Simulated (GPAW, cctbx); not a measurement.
# Bonding in Ni3Sn as X-rays see it

Aim: compute the bonding part of the density of Ni3Sn, find which reflections carry it, and see how it biases an ordinary refinement.

The structure was built from the Cu3Au structure type, with a starting volume within about 10 % of a database entry's, and then relaxed; it need not be the stable form. All numbers below are calculated.

### 1. Find the equilibrium geometry

The density hangs on the geometry, so cell and atoms are relaxed first, with the symmetry held. The cutoff is set higher than for the density because stress converges slowly with plane waves.

Settings: GPAW 26.7.0, PBE, 570 eV, 5×5×5 k-points, Fermi–Dirac width 0.1 eV, spin-polarised, BFGS to 0.03 eV/Å.

```text
cell
1.0
     3.747816901    0.000000000    0.000000000
     0.000000000    3.747816901    0.000000000
     0.000000000    0.000000000    3.747816901
Sn Ni
1 3
Direct
0.000000000 0.000000000 0.000000000
0.000000000 0.500000000 0.500000000
0.500000000 0.000000000 0.500000000
0.500000000 0.500000000 0.000000000
```

```console
$ OMP_NUM_THREADS=1 mpirun -n 4 gpaw python run.py > gpaw.log
```

```text
BFGS:    0      -26.689803        0.122394
BFGS:    1      -26.690346        0.105631
BFGS:    2      -26.691642        0.007363
cell  3.7359 3.7359 3.7359  90.00 90.00 90.00
volume 52.141 A^3, largest force 0.000 eV/A, largest stress 0.09 GPa
```

After 2 steps the volume has changed by -1.0 % and the energy by -0.002 eV; the largest stress left is 0.09 GPa. It took 52 s on 4 cores of Arm Neoverse N1 (shared host), peak memory 0.78 GiB.

Relaxed structure: Pm-3m (no. 221), a = 3.7359 Å, b = 3.7359 Å, c = 3.7359 Å, α = 90.00°, β = 90.00°, γ = 90.00°.

| atom | mult. | x | y | z |
| --- | --- | --- | --- | --- |
| Sn1 | 1 | 0 | 0 | 0 |
| Ni1 | 3 | 0 | 1/2 | 1/2 |

### 2. Density and charge transfer

X-rays see the whole electron density, so the PAW density is rebuilt with its core regions. Subtracting spherical free atoms from the same code cancels the cores and leaves the deformation density Δρ, the part due to bonding.

Settings: PBE, 450 eV, 6×6×6 k-points, Fermi–Dirac width 0.1 eV, spin-polarised; primitive cell of 4 atoms.

```console
$ OMP_NUM_THREADS=1 mpirun -n 4 gpaw python run.py > gpaw.log
```

```text
|iter:   1|       0s |  -26.619663 | +0.43 |       |  +4.5051|
|iter:   2|       2s |  -26.156291 | -1.58 | -0.98 |  +4.3331|
|iter:   3|       4s |  -26.042951 | -2.12 | -1.10 |  +3.4622|
...
|iter:  10|      15s |  -26.560906c| -6.23 | -3.89 |  +0.0027|
|iter:  11|      16s |  -26.560912c| -6.62 | -4.26c|  +0.0003|
|iter:  12|      17s |  -26.560912c| -8.17c| -5.25c|  +0.0001|
```

```text
grid (40, 40, 40)  electrons 134.000  moved by bonding 0.553 e
deformation density beyond 0.5 A of the nuclei: max 0.219, min -0.077 e/A^3
atom        x       y       z   Voronoi charge  moment
Sn1    0.0000  0.0000  0.0000      0.319      -0.00
Ni2    0.0000  0.5000  0.5000     -0.106       0.00
Ni3    0.5000  0.0000  0.5000     -0.106       0.00
Ni4    0.5000  0.5000  0.0000     -0.106       0.00
mean inner potential of superposed free atoms 27.290 V
total magnetic moment 0.000 muB
```

Deformation density in a plane through the shortest contact of the Sn atom at the origin, in 0.01 e/Å³ (clipped at ±99); x from -1.6 to 4.2 Å, y from 2.4 down to -2.4 Å:

```text
 -3   1   1  20   .   .   2   1  -2  -7   .   .  -2  -7  -1   1
 -2   0   0   2   9   4  -1   0  -2  -6  -7  -5  -7  -5  -1   0
 -2  -1  -1   1   1   1   0  -1  -1  -2  -3  -3  -3  -2  -1  -1
 -1  -1  -1  -1  -1  -1  -1  -1  -1  -1   1   1   0  -1  -1  -1
 -1  -1  -4  -7  -7  -7  -5  -2  -1   0   0   2   0   0  -1  -2
  1  -1  -7  -4   .  -3  -7  -2   1   1  18   .  13   0   0  -3
  2   0  -7   .   .   .  -6  -2   2   4   .   .   .   2   1  -3
  1  -1  -7  -4   .  -3  -7  -2   1   1  18   .  13   0   0  -3
 -1  -1  -4  -7  -7  -7  -5  -2  -1   0   0   2   0   0  -1  -2
 -1  -1  -1  -1  -1  -1  -1  -1  -1  -1   1   1   0  -1  -1  -1
 -2  -1  -1   1   1   1   0  -1  -1  -2  -3  -3  -3  -2  -1  -1
 -2   0   0   2   9   4  -1   0  -2  -6  -7  -5  -7  -5  -1   0
 -3   1   1  20   .   .   2   1  -2  -7   .   .  -2  -7  -1   1
```

Atoms in or within 0.15 Å of the plane: Sn (0.0, 0.0), Ni (2.6, 0.0) Å. Dots mark points within about 0.45 Å of a nucleus; large values next to them are atomic features.

Ni gains most (-0.11 e) and Sn loses most (+0.32 e), which isn't the order of electronegativity: valence and coordination count too, and Voronoi cells cut space at the midplane whatever the atoms' sizes. Along the shortest contact from the Sn atom at the map's origin, Sn–Ni at 2.64 Å, Δρ is +0.01 e/Å³ at the midpoint; the highest value on the line, +0.17, lies at the edge of the range, 0.5 Å from Ni, and is an atomic rather than a bond feature: little piles up between the atoms. At the midpoints of other shortest contacts it is +0.01 (Ni–Ni, 2.64 Å) e/Å³. Point values carry grid noise of about 0.01 e/Å³. The moments given at the start die out. The run needed 12 iterations, 34 s.

### 3. Structure factors

The Fourier components of Δρ, added to those of the free atoms, give the static X-ray structure factors; the Mott–Bethe relation turns them into the Fourier components V of the potential that fast electrons feel.

```text
static structure factors of the conventional cell: F in electrons, V (Mott-Bethe) in volts
   h  k  l      d  |F| table  |F| free   |F| DFT   change   |V| free  |V| DFT  change %
   0  1  0  3.7359    19.736    19.746    19.483   -0.262     2.766    3.088     11.6
   0  1  1  2.6417    18.403    18.470    18.271   -0.199     2.166    2.288      5.6
   1  1  1  2.1569   101.564   101.214   101.343    0.129    13.408   13.355     -0.4
   0  2  0  1.8679    95.870    95.480    95.495    0.015    11.815   11.810     -0.0
   0  2  1  1.6707    16.106    16.197    16.150   -0.047     1.424    1.435      0.8
   1  2  1  1.5252    15.601    15.672    15.699    0.027     1.294    1.289     -0.4
   0  2  2  1.3208    79.578    79.383    79.513    0.130     8.376    8.356     -0.2
   0  3  0  1.2453    14.424    14.456    14.495    0.039     1.028    1.023     -0.5
   1  2  2  1.2453    14.424    14.456    14.491    0.035     1.028    1.024     -0.5
   0  3  1  1.1814    14.109    14.136    14.147    0.010     0.965    0.963     -0.1
   1  3  1  1.1264    71.247    71.180    71.260    0.079     7.007    6.998     -0.1
   2  2  2  1.0785    68.946    68.910    68.957    0.047     6.655    6.650     -0.1
   0  3  2  1.0362    13.328    13.356    13.369    0.013     0.816    0.815     -0.2
   1  3  2  0.9985    13.113    13.142    13.154    0.012     0.776    0.775     -0.1
```

The largest X-ray change is -0.26 e on 010, 1.3 % of |F|. For electrons V goes as (Z − F)/g², so a change of F counts against Z − F, which is small at low angle and wherever the atoms' terms cancel: |V| of 010 moves by +11.6 % (2.77 to 3.09 V) against -1.3 % in |F|. The last three rows change by 0.05 e or less, against 0.26 e at the top: the effect is concentrated at low angle. The tabulated Hartree–Fock atoms differ from the free DFT atoms by up to 0.39 e, so the choice of reference atom matters too.

### 4. Convergence

Cutoff and k-mesh: one is changed at a time, to find what the result needs.

```csv
run,ΔF 010 (e),ΔF 011 (e),ΔF 022 (e),q(Ni) (e),moved (e),time
450 eV 6×6×6,-0.262,-0.199,+0.130,-0.106,0.553,34 s
250 eV 6×6×6,-0.259,-0.193,+0.169,-0.105,0.609,17 s
350 eV 6×6×6,-0.261,-0.197,+0.140,-0.106,0.557,27 s
750 eV 6×6×6,-0.262,-0.199,+0.130,-0.106,0.557,51 s
450 eV 2×2×2,-0.233,-0.180,+0.121,-0.099,0.657,17 s
450 eV 3×3×3,-0.251,-0.191,+0.130,-0.102,0.567,17 s
```

Within 0.01 e of the base on all three: 750 eV 6×6×6. The largest error, 0.039 e, comes with 250 eV 6×6×6. The moved charge is off by up to 19 % among these runs. Times are from shared hosts.

### 5. What a spherical-atom refinement makes of it

Routine crystallography fits spherical atoms. To see the bias, intensities are simulated from tabulated atoms plus the DFT change ΔF, so that bonding alone can misfit (1742 reflections of the full sphere, merged to the counts below, to 0.5 Å, 1 % proportional noise plus counting noise, assumed isotropic U as listed, Δρ smeared by the mean U) and refined with cctbx over different ranges.

| range | data | R1 | GooF | U Sn1 (true 0.0072) | U Ni1 (true 0.0089) | largest shift (Å) | Δρ max, min (e/Å³) |
| --- | --- | --- | --- | --- | --- | --- | --- |
| all data | 68 | 0.0023 | 1.01 | 0.0072 | 0.0089 | 0.0000 | 0.21, -0.23 |
| low resolution, d > 0.84 | 20 | 0.0023 | 1.31 | 0.0071 | 0.0088 | 0.0000 | 0.10, -0.07 |
| high order, d < 0.75 | 44 | 0.0022 | 0.78 | 0.0072 | 0.0089 | 0.0000 | 0.09, -0.15 |
| occupancies free, d > 0.7 | 30 | 0.0022 | 1.14 | 0.0072 | 0.0091 | 0.0000 | 0.09, -0.14 |

With all data GooF is 1.01, diluted by the many high-angle data; the misfit shows at low resolution; the top residual peak lies 0.52 Å from Ni and 2.30 Å from Ni. No U is off by more than 3 s.u. at low resolution. Symmetry fixes every coordinate, so the shifts are zero by construction. With Sn1 held at 1 and the scale free, the other occupancies refine to Ni1 1.005(0.001), on sites that are all full: they absorb part of the misfit, and only ratios to the fixed site mean anything.

### 6. Answer

Bonding moves 0.55 e in the primitive cell of Ni3Sn and changes the structure factors of the conventional cell in the table above by at most 0.26 e (010, 1.3 %). The shortest bond, Sn–Ni, has Δρ = +0.01 e/Å³ at its midpoint. Within 0.01 e of the base on all three: 750 eV 6×6×6. The largest error, 0.039 e, comes with 250 eV 6×6×6. The moved charge is off by up to 19 % among these runs. With all data GooF is 1.01, diluted by the many high-angle data. Limits: static density, frozen cores, no spin–orbit coupling.

[Outputs are excerpts: Python notices, other lines and further rows are left out; steps that failed or that the build refused (PBEsol, TPSS) are not shown.]

[Logs are printed without paths, hosts, clocks, repeated set-up lines and the standing remarks that a program may print on its own settings, such as how far it seeks lower states.]
